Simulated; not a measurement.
**Stack of 1T-ZnBr2 under 2H-WSe2, shifted by a third of the diagonal in a perpendicular field**

What dipole does a perpendicular field induce in the stack of 1T-ZnBr2 under 2H-WSe2, shifted by a third of the diagonal, and does the gap follow? A positive field points along +c.

Calculated with an electronic-structure code; plane-wave DFT, RPBE-D3(BJ), built-in PAW, in the first sound run; inputs show where later runs differ.

### 1. Set-up

The cell holds 6 atoms: 2 Br, 1 Zn, 2 Se and 1 W. Its edges and angles: a = 3.317 Å, b = 3.317 Å, c = 27.717 Å, α = 90.0°, β = 90.0°, γ = 120.0°. Regions: layer 1: 1T-ZnBr2, 3 atoms (2 Br and 1 Zn); layer 2: 2H-WSe2, 3 atoms (2 Se and 1 W). Vacuum lies along c.

### 2. Relaxing the slab

The starting cell is a guess, so the in-plane lattice and the atoms are relaxed first, with the slab cut off from its images along the normal. The program lengthens the vector along the normal by itself, so c and the volume that it reports differ from the typed ones.

Contents of input.yaml:

```yaml
crystal:
  lattice:
    - [3.317297, 0.0, 0.0]
    - [-1.6586485, 2.8728634739, 0.0]
    - [0.0, 0.0, 27.7169807046]
  atoms:
    - { symbol: Br, position: [0.6666666667, 0.3333333333, 0.3247106926] }
    - { symbol: Zn, position: [0.0, 0.0, 0.3757016861] }
    - { symbol: Br, position: [0.3333333333, 0.6666666667, 0.4266926797] }
    - { symbol: Se, position: [0.6666666667, 0.3333333333, 0.5403414221] }
    - { symbol: W, position: [0.3333333333, 0.6666666667, 0.6078153648] }
    - { symbol: Se, position: [0.6666666667, 0.3333333333, 0.6752893074] }
  periodic: [true, true, false]
kpoints:
  mp_grid: { grid: [12, 12, 1] }
hamiltonian:
  xc: rpbe
  dispersion: d3bj
scf:
  occupations: { method: fermi_dirac, width: 0.05 }
  convergence: { dr2_threshold: 1.0e-09 }
relax:
  f_tol: 0.004
  max_steps: 90
  cell: {}
output:
  write_potential: true
  write_density: true
  volumetric_format: npy
```

The run is started by

```bash
$ dft run input.yaml --threads 4 --pin off --max-ram 6144MiB --backend cpu --events-out ev --progress --plain --runs-dir out
```

Numbers of over 12 decimals in the logs are rounded to 6 here.

The log of the run:

```text
Warning: crystal.periodic: the lattice vector that does not repeat stood 0.000° off the slab's normal, 27.717 Å along it as the deck builds it. The run solves the slab on a vector along the normal, 43.234 Å long, with every atom where it was (on the deck's vector they left 18.00 Å outside them, and the widest stretch free of ions among them is 3.15 Å). A fractional position that the run reports is one of the run's ce [...]
Warning: relax.cell: scf.convergence.dr2_threshold = 1e-9 eV is looser than the 1.54337132716e-10 eV advised for a relaxation that steers and ends on the stress (1e-10 eV for each atom of the cell: 6, times the square of relax.cell.stress_2d_tol = 0.05 N/m over 19.7 Å (the atoms' height at the walk's start and 5 Å past either face), 2.536e-2 GPa, over a crystal's default 0.05). What an SCF threshold leaves in a stress goes as its square root, and in the free energy as the threshold itself, and one threshold admits the most on a small cell: [figures from the program's tests cut] Set scf.convergence.dr2_threshold to 1.54337132716e-10 eV or tighter. [rest of the remark cut]
crystal.periodic: the lattice vector that does not repeat stood 0.000° off the slab's normal, 27.717 Å along it as the deck builds it. The run solves the slab on a vector along the normal, 43.234 Å long, with every atom where it was (on the deck's vector they left 18.00 Å outside them, and the widest stretch free of ions among them is 3.15 Å). A fractional position that the run reports is one of the run's cell, which [...]
Engine: dft, aarch64-unknown-linux-gnu
Pseudopotentials: kind: paw
Pseudopotential: Br, paw, valence charge 7, recommended cutoff 420 eV (normal), Br.paw
Pseudopotential: Zn, paw, valence charge 12, recommended cutoff 420 eV (normal), Zn.paw
Pseudopotential: Se, paw, valence charge 16, recommended cutoff 420 eV (normal), Se.paw
Pseudopotential: W, paw, valence charge 14, recommended cutoff 420 eV (normal), W.paw
Functional definition: RPBE
  parameter kappa = 0.804
  parameter beta = 0.066725
  exchange = rpbe_x(kappa = kappa, mu = beta*pi^2/3)
  correlation = pbe_c(beta = beta)
Crystal: 6 atoms, lattice volume = 412.026 Å³
Basis set: ecut = 420 eV, 8185 PW (Γ), exchange–correlation on 48×48×600 points (8 copies of the dense FFT grid, shifted against one another)
Bands: 44, of which v1, the nominal top of the filled ones, is band 36 counted from 1 (35 counted from 0)
Symmetry: 6 space group operations
Space group: P3m1 (ITA 156), of the structure as read, at distance tolerance 7.4e-5 Å
k-points: 19 of 144 (time reversal used)
Non-local potential: Br, projectors of the file, l = 0: 2, l = 1: 2, l = 2: 2
Non-local potential: Zn, projectors of the file, l = 0: 2, l = 1: 2, l = 2: 3, l = 3: 1
Non-local potential: Se, projectors of the file, l = 0: 2, l = 1: 2, l = 2: 3, l = 3: 1
Non-local potential: W, projectors of the file, l = 0: 3, l = 1: 2, l = 2: 2, l = 3: 1
PAW form: soft (Blöchl's): semilocal exchange-correlation on the pseudo side does not see the compensation charge
PAW frozen core: Br, regenerated for the run's functional, and the local potential with it (the file was generated under x = pbe(κ = 0.804, μ = 0.219515), c = pbe(β = 0.066725))
PAW frozen core: Zn, regenerated for the run's functional, and the local potential with it (the file was generated under x = pbe(κ = 0.804, μ = 0.219515), c = pbe(β = 0.066725))
PAW frozen core: Se, regenerated for the run's functional, and the local potential with it (the file was generated under x = pbe(κ = 0.804, μ = 0.219515), c = pbe(β = 0.066725))
PAW frozen core: W, regenerated for the run's functional, and the local potential with it (the file was generated under x = pbe(κ = 0.804, μ = 0.219515), c = pbe(β = 0.066725))
PAW one-centre angular grid: Br, 110 points (default); XC on 64 Gauss nodes
PAW one-centre angular grid: Zn, 590 points (default); XC on 64 Gauss nodes
PAW one-centre angular grid: Se, 590 points (default); XC on 64 Gauss nodes
PAW one-centre angular grid: W, 590 points (default); XC on 64 Gauss nodes
Initial density: superposition of atomic densities (neutral atoms: chi_scale 0, normalization atom), corrected by the library's trained network
Initial wavefunctions: pseudopotential atomic-orbital guess
Functional: x = rpbe, c = pbe(β = 0.066725)
SCF iter   1: F=—  HF=-30263.482536 eV  |F-HF|=—  |Δ(HF+E_count)|=         —  Δρ=2.36e-3  dr2=1.11e-1  ethr=1.77e-3  ⟨swp⟩=17.7  Hψ=5945  notcnv=0  defer=3
preconditioner: auto → Resta (q_TF=auto, 2.040 Å⁻¹)  ε∞=2.5  [insulator: Δε(μ)=1.159 eV  Ē_g=9.925 eV  σ=0.050 eV  W_gap=1.00  n_scr=28 (ndim 8)  ℏωp=12.1 eV  f_vac=0.691  D(μ)=0.00/eV (n_scr^D=0)  ε∞_Penn≈2.5  vacuum switching on, ρ_ref=7.1e-3 e/Å³]
SCF iter   2: F=—  HF=-30263.503529 eV  |F-HF|=—  |Δ(HF+E_count)|=   2.10e-2  Δρ=2.62e-3  dr2=3.26e-1  ethr=1.54e-4  ⟨swp⟩=3.5  Hψ=1807  notcnv=0  defer=53
SCF iter   3: F=—  HF=-30263.483472 eV  |F-HF|=—  |Δ(HF+E_count)|=   2.01e-2  Δρ=1.13e-3  dr2=2.53e-2  ethr=1.54e-4  ⟨swp⟩=3.4  Hψ=1120  notcnv=0  defer=54
SCF iter   4: F=—  HF=-30263.483359 eV  |F-HF|=—  |Δ(HF+E_count)|=   1.13e-4  Δρ=4.32e-4  dr2=1.10e-3  ethr=3.51e-5  ⟨swp⟩=2.2  Hψ=1161  notcnv=0  defer=49
SCF iter   5: F=—  HF=-30263.483991 eV  |F-HF|=—  |Δ(HF+E_count)|=   6.32e-4  Δρ=2.27e-4  dr2=5.94e-4  ethr=1.53e-6  ⟨swp⟩=3.0  Hψ=1713  notcnv=0  defer=49
SCF iter   6: F=—  HF=-30263.483956 eV  |F-HF|=—  |Δ(HF+E_count)|=   3.44e-5  Δρ=1.10e-4  dr2=1.27e-4  ethr=8.26e-7  ⟨swp⟩=2.8  Hψ=1180  notcnv=0  defer=49
SCF iter   7: F=—  HF=-30263.483962 eV  |F-HF|=—  |Δ(HF+E_count)|=   5.74e-6  Δρ=3.29e-5  dr2=7.87e-6  ethr=1.76e-7  ⟨swp⟩=2.8  Hψ=1228  notcnv=0  defer=49
SCF iter   8: F=—  HF=-30263.483932 eV  |F-HF|=—  |Δ(HF+E_count)|=   3.03e-5  Δρ=1.38e-5  dr2=1.33e-6  ethr=1.09e-8  ⟨swp⟩=3.0  Hψ=1562  notcnv=0  defer=49
SCF iter   9: F=—  HF=-30263.483780 eV  |F-HF|=—  |Δ(HF+E_count)|=   1.52e-4  Δρ=8.63e-6  dr2=4.12e-7  ethr=1.84e-9  ⟨swp⟩=3.4  Hψ=1781  notcnv=0  defer=49
SCF iter  10: F=—  HF=-30263.483781 eV  |F-HF|=—  |Δ(HF+E_count)|=   2.14e-7  Δρ=3.05e-6  dr2=4.77e-8  ethr=5.72e-10  ⟨swp⟩=2.7  Hψ=1328  notcnv=0  defer=49
SCF iter  11: F=—  HF=-30263.483781 eV  |F-HF|=—  |Δ(HF+E_count)|=   6.54e-8  Δρ=1.17e-6  dr2=8.44e-9  ethr=6.63e-11  ⟨swp⟩=3.1  Hψ=1561  notcnv=0  defer=49
SCF iter  12: F=—  HF=-30263.483781 eV  |F-HF|=—  |Δ(HF+E_count)|=   1.92e-8  Δρ=4.23e-7  dr2=1.25e-9  ethr=1.17e-11  ⟨swp⟩=2.9  Hψ=1708  notcnv=0  defer=49
[...]
SCF iter  10: F=—  HF=-30264.862549 eV  |F-HF|=—  |Δ(HF+E_count)|=   2.81e-7  Δρ=1.99e-6  dr2=3.47e-8  ethr=1.88e-10  ⟨swp⟩=2.8  Hψ=1568  notcnv=0  defer=36
SCF iter  11: F=—  HF=-30264.862549 eV  |F-HF|=—  |Δ(HF+E_count)|=   1.96e-8  Δρ=1.05e-6  dr2=1.67e-8  ethr=4.82e-11  ⟨swp⟩=2.9  Hψ=1520  notcnv=0  defer=36
SCF iter  12: F=—  HF=-30264.862549 eV  |F-HF|=—  |Δ(HF+E_count)|=   3.28e-9  Δρ=3.50e-7  dr2=1.54e-9  ethr=2.33e-11  ⟨swp⟩=2.5  Hψ=1208  notcnv=0  defer=36
SCF iter  13: F=-30264.862549 eV  HF=-30264.862549 eV  |F-HF|=2.18e-11  |Δ(HF+E_count)|=   1.25e-9  Δρ=1.44e-7  dr2=1.26e-10  ethr=1.39e-12  ⟨swp⟩=12.4  Hψ=6615  notcnv=0
SCF 3 converged in 13 iterations: F = -30264.862549 eV  dr2 = 1.26e-10
relax step   3: F+E_penalty+E_count = -30264.86254890 eV  Δ(F+E_penalty+E_count) = -2.221e-1 eV  max|allowed force component| = 2.900e-1 eV/Å  Δτ_max = 0.1940 Å  P = +1.659 N/m  Ω = 392.549 Å³  energy of the carried Pulay correction = +2.100e-3 eV  fix = [c, alpha, beta]  reactions: c +0.000 N/m  (13 SCF iters, accepted)
[...]
relax step   4: F+E_penalty+E_count = -30264.90824033 eV  Δ(F+E_penalty+E_count) = -4.569e-2 eV  max|allowed force component| = 2.236e-1 eV/Å  Δτ_max = 0.1910 Å  P = -0.080 N/m  Ω = 394.512 Å³  energy of the carried Pulay correction = +1.884e-3 eV  fix = [c, alpha, beta]  reactions: c -0.000 N/m  (15 SCF iters, accepted)
[...]
relax step   5: F+E_penalty+E_count = -30264.91108243 eV  Δ(F+E_penalty+E_count) = -2.842e-3 eV  max|allowed force component| = 9.743e-2 eV/Å  Δτ_max = 0.0440 Å  P = -0.204 N/m  Ω = 397.026 Å³  energy of the carried Pulay correction = +1.608e-3 eV  fix = [c, alpha, beta]  reactions: c -0.000 N/m  (11 SCF iters, accepted)
[...]
relax step   6: F+E_penalty+E_count = -30264.91242505 eV  Δ(F+E_penalty+E_count) = -1.343e-3 eV  max|allowed force component| = 2.207e-2 eV/Å  Δτ_max = 0.0176 Å  P = -0.043 N/m  Ω = 396.105 Å³  energy of the carried Pulay correction = +1.709e-3 eV  fix = [c, alpha, beta]  reactions: c -0.000 N/m  (10 SCF iters, accepted)
[...]
relax step   7: F+E_penalty+E_count = -30264.91251221 eV  Δ(F+E_penalty+E_count) = -8.716e-5 eV  max|allowed force component| = 1.185e-3 eV/Å  Δτ_max = 0.0054 Å  P = +0.004 N/m  Ω = 396.050 Å³  energy of the carried Pulay correction = +1.715e-3 eV  fix = [c, alpha, beta]  reactions: c +0.000 N/m  (8 SCF iters, accepted)
Initial wavefunctions: pseudopotential atomic-orbital guess (no wavefunctions were taken with the density)
iter 1 solved again at ethr=3.67e-7 eV; its pass at ethr=3.10e-3 eV (dr2=2.65e-4 eV) is discarded
SCF iter   1: F=—  HF=-30264.911032 eV  |F-HF|=—  |Δ(HF+E_count)|=         —  Δρ=3.67e-5  dr2=1.10e-6  ethr=3.67e-7  ⟨swp⟩=6.6  Hψ=10381  notcnv=0
preconditioner: auto → Resta (q_TF=auto, 2.053 Å⁻¹)  ε∞=2.4  [insulator: Δε(μ)=1.746 eV  Ē_g=10.407 eV  σ=0.050 eV  W_gap=1.00  n_scr=28 (ndim 8)  ℏωp=12.4 eV  f_vac=0.704  D(μ)=0.00/eV (n_scr^D=0)  ε∞_Penn≈2.4  vacuum switching on, ρ_ref=7.9e-3 e/Å³]
SCF iter   2: F=—  HF=-30264.910893 eV  |F-HF|=—  |Δ(HF+E_count)|=   1.39e-4  Δρ=4.23e-5  dr2=3.25e-6  ethr=1.52e-9  ⟨swp⟩=4.2  Hψ=2447  notcnv=0
SCF iter   3: F=—  HF=-30264.910893 eV  |F-HF|=—  |Δ(HF+E_count)|=   1.52e-7  Δρ=8.28e-6  dr2=1.42e-7  ethr=1.52e-9  ⟨swp⟩=3.0  Hψ=1376  notcnv=0
SCF iter   4: F=—  HF=-30264.910893 eV  |F-HF|=—  |Δ(HF+E_count)|=   1.11e-7  Δρ=1.50e-6  dr2=2.91e-8  ethr=1.97e-10  ⟨swp⟩=3.1  Hψ=1850  notcnv=0
SCF iter   5: F=—  HF=-30264.910893 eV  |F-HF|=—  |Δ(HF+E_count)|=   2.16e-9  Δρ=9.10e-7  dr2=1.12e-8  ethr=4.03e-11  ⟨swp⟩=3.0  Hψ=1396  notcnv=0
SCF iter   6: F=—  HF=-30264.910893 eV  |F-HF|=—  |Δ(HF+E_count)|=  2.40e-10  Δρ=5.19e-7  dr2=2.11e-9  ethr=1.56e-11  ⟨swp⟩=3.0  Hψ=1245  notcnv=0
SCF iter   7: F=—  HF=-30264.910893 eV  |F-HF|=—  |Δ(HF+E_count)|=  9.31e-10  Δρ=3.08e-7  dr2=1.07e-9  ethr=1.39e-12  ⟨swp⟩=17.2  Hψ=7510  notcnv=0
SCF iter   8: F=-30264.910893 eV  HF=-30264.910893 eV  |F-HF|=3.27e-11  |Δ(HF+E_count)|=  2.18e-11  Δρ=1.40e-7  dr2=3.99e-11  ethr=1.39e-12  ⟨swp⟩=10.1  Hψ=5580  notcnv=0
SCF 8 converged in 8 iterations: F = -30264.910893 eV  dr2 = 3.99e-11
relax step   8: F+E_penalty+E_count = -30264.91089318 eV  Δ(F+E_penalty+E_count) = +1.619e-3 eV  max|allowed force component| = 1.299e-3 eV/Å  Δτ_max = 0.0000 Å  P = -0.001 N/m  Ω = 396.050 Å³  fix = [c, alpha, beta]  reactions: c -0.000 N/m  stress off target by 7.49e-4 N/m on what of the cell is left free  SCF on the basis re-selected at this cell (its energy is not comparable with the rows above)  (8 SCF iters)
basis re-selected at this cell: Δ(F+E_penalty+E_count) = +1.619e-3 eV, ΔP = -0.004 N/m vs the last step (what re-selecting the basis moved, of the pressure what is left beyond the Pulay correction that the steps carried, after the strain that the cell walked since its last selection, with what the two solves' SCF thresholds leave and, on support functions, any second-order correction that the steps lacked; it is no m [...]
SCF converged after 8 iterations
Free energy (F): -30264.910893 eV
Harris-Foulkes:  -30264.910893 eV  (|F-HF|=3.27e-11)
Internal energy: -30264.910893 eV  (E = F + TS)
E sigma→0 (E₀):  -30264.910893 eV
Fermi energy:    -4.036165 eV
--- Per-component energies (eV) ---
  E_band       = -1956.350856
  E_kinetic    = 1099.711221
  E_local      = -375257.224335  (includes V_loc(G=0)·N_el)
  E_nonlocal   = -434.910186
  E_hartree    = 186721.812989
  E_xc         = -1148.898438
  E_vxc        = -700.366879  (∫ρ·V_xc dr)
  E_paw        = -18749.832306  (= ΣΔE_a)
  E_vpaw       = -107.183551  (= ΣTr[D̂ρ^β])
  E_aug_tail   = -0.001627  (compensation charges beyond the density's cutoff)
  E_ewald      = 177516.892952
  E_disp       = -11.701411  (pairwise vdW)
  E_core_change = -0.759754  (= ΣΔE_core)
  E_smearing   = -0.000000  (= −TS)
  E_closure    = -0.000000  (closes the sum)
  Σ components = -30264.910893   (vs F -30264.910893, Δ=0.00e0)
--- Forces (eV/Å), atoms counted from 1 ---
  atom   1  Br     0.00000000     0.00000000    -0.00049824
  atom   2  Zn    -0.00000000     0.00000000     0.00051262
  atom   3  Br    -0.00000000    -0.00000000     0.00112909
  atom   4  Se     0.00000000     0.00000000    -0.00129870
  atom   5  W     -0.00000000    -0.00000000    -0.00071239
  atom   6  Se     0.00000000     0.00000000     0.00086795
  max |Σ_I F_I| component: 3.38e-7 eV/Å
--- 2D stress c σ (N/m, compression-positive) ---
       -0.000749       0.000000       0.000000
        0.000000      -0.000749       0.000000
        0.000000       0.000000      -0.000000
  P = ½ c Tr σ = -0.0007 N/m
--- Band table (eV; the first three rows and the last of 19) ---
  k-point 0: bands = [... 32 lower, -5.8035, -5.4236, -5.4236, -5.0766, -1.7912, -1.7912, -1.5824, -1.5629, ... 4 higher]
  k-point 1: bands = [... 32 lower, -5.9485, -5.8491, -5.4949, -5.0658, -2.0847, -1.9980, -1.7249, -1.5782, ... 4 higher]
  k-point 2: bands = [... 32 lower, -6.3090, -5.9932, -5.6819, -5.3248, -2.5783, -2.1751, -2.0420, -1.1504, ... 4 higher]
  k-point 18: bands = [... 32 lower, -7.7398, -7.3536, -7.0426, -4.9093, -3.1629, -2.5520, -1.5869, -1.2392, ... 4 higher]
  the weakly bound empty levels are not read free of the cell's end (no_gap_told)
--- Relaxed structure (7 steps of the walk, 7 accepted, 1 SCFs on fresh bases) ---
  F+E_penalty+E_count = -30264.91089318 eV   max|allowed force component| = 1.299e-3 eV/Å   (the final SCF, on the basis selected at the relaxed cell)
  cell:  # Å, volume = 396.0504 Å³
    - [3.252351, 0.0, 0]
    - [-1.626175, 2.816618, 0]
    - [0, 0, 43.233961]
  atoms:
    - { symbol: Br, position: [0.666667, 0.333333, 0.208981] }
    - { symbol: Zn, position: [-1.918346465451647e-17, -4.317533984590568e-17, 0.246549] }
    - { symbol: Br, position: [0.333333, 0.666667, 0.284070] }
    - { symbol: Se, position: [0.666667, 0.333333, 0.345791] }
    - { symbol: W, position: [0.333333, 0.666667, 0.383981] }
    - { symbol: Se, position: [0.666667, 0.333333, 0.422205] }
```

The job ended after 1.8 min (4 threads of Arm Neoverse V1, shared host; peak memory 0.94 GiB).

The steps of the relaxation:

| step | energy less that of the first step (eV) | largest force component (eV/Å) | volume (Å³) |
| --- | --- | --- | --- |
| 1 | 0.0000 | 3.4563 | 412.03 |
| 2 | -1.1567 | 1.2436 | 408.08 |
| 3 | -1.3788 | 0.2900 | 392.55 |
| 4 | -1.4245 | 0.2236 | 394.51 |
| 5 | -1.4273 | 0.0974 | 397.03 |
| 6 | -1.4286 | 0.0221 | 396.11 |
| 7 | -1.4287 | 0.0012 | 396.05 |
| 8* | -1.4271 | 0.0013 | 396.05 |

Relaxation steps marked * repeat the geometry before them on a plane-wave basis chosen anew for their cell, so energy and pressure can jump there.

Forces are held to the 6 operations that the run works with; a distortion that breaks them can't arise in this run.

| cell as run | before | after | change |
| --- | --- | --- | --- |
| a (Å) | 3.317 | 3.252 | -2.0 % |
| b (Å) | 3.317 | 3.252 | -2.0 % |

The atoms that moved most (Å, along periodic axes as changes of fractional coordinates times the final cell, across vacuum about the mean position):

| atom | dx | dy | dz | length |
| --- | --- | --- | --- | --- |
| Se6 | 0.000 | 0.000 | -0.463 | 0.463 |
| Br3 | 0.000 | 0.000 | 0.455 | 0.455 |
| Zn2 | 0.000 | 0.000 | 0.246 | 0.246 |
| W5 | 0.000 | 0.000 | -0.246 | 0.246 |
| Br1 | 0.000 | 0.000 | 0.035 | 0.035 |
| Se4 | 0.000 | 0.000 | -0.027 | 0.027 |

The relaxed structure:

```cif
data_structure
_symmetry_space_group_name_H-M 'P 1'
_symmetry_Int_Tables_number 1
_cell_length_a 3.2524
_cell_length_b 3.2524
_cell_length_c 43.2340
_cell_angle_alpha 90.000
_cell_angle_beta 90.000
_cell_angle_gamma 120.000
_cell_volume 396.05
loop_
_atom_site_label
_atom_site_type_symbol
_atom_site_fract_x
_atom_site_fract_y
_atom_site_fract_z
_atom_site_occupancy
Br1 Br 0.66667 0.33333 0.20898 1
Zn2 Zn 0.00000 0.00000 0.24655 1
Br3 Br 0.33333 0.66667 0.28407 1
Se4 Se 0.66667 0.33333 0.34579 1
W5 W 0.33333 0.66667 0.38398 1
Se6 Se 0.66667 0.33333 0.42220 1
```

The lattice constant a goes from 3.317 to 3.252 Å.

[end of part 1 of 4]

[Logs are printed without paths, hosts, clocks, repeated set-up lines and the standing remarks that a program may print on its own settings, such as how far it seeks lower states.]

[Hosts, paths, dates, database ids (printed as entryN), source tags and the programs' standing remarks are cut or masked in the printed files.]

[Maps of the electrostatic potential energy from the program leave out the sawtooth potential of an applied field or a dipole correction, so their vacuum need not be flat; planar profiles and work functions include it.]
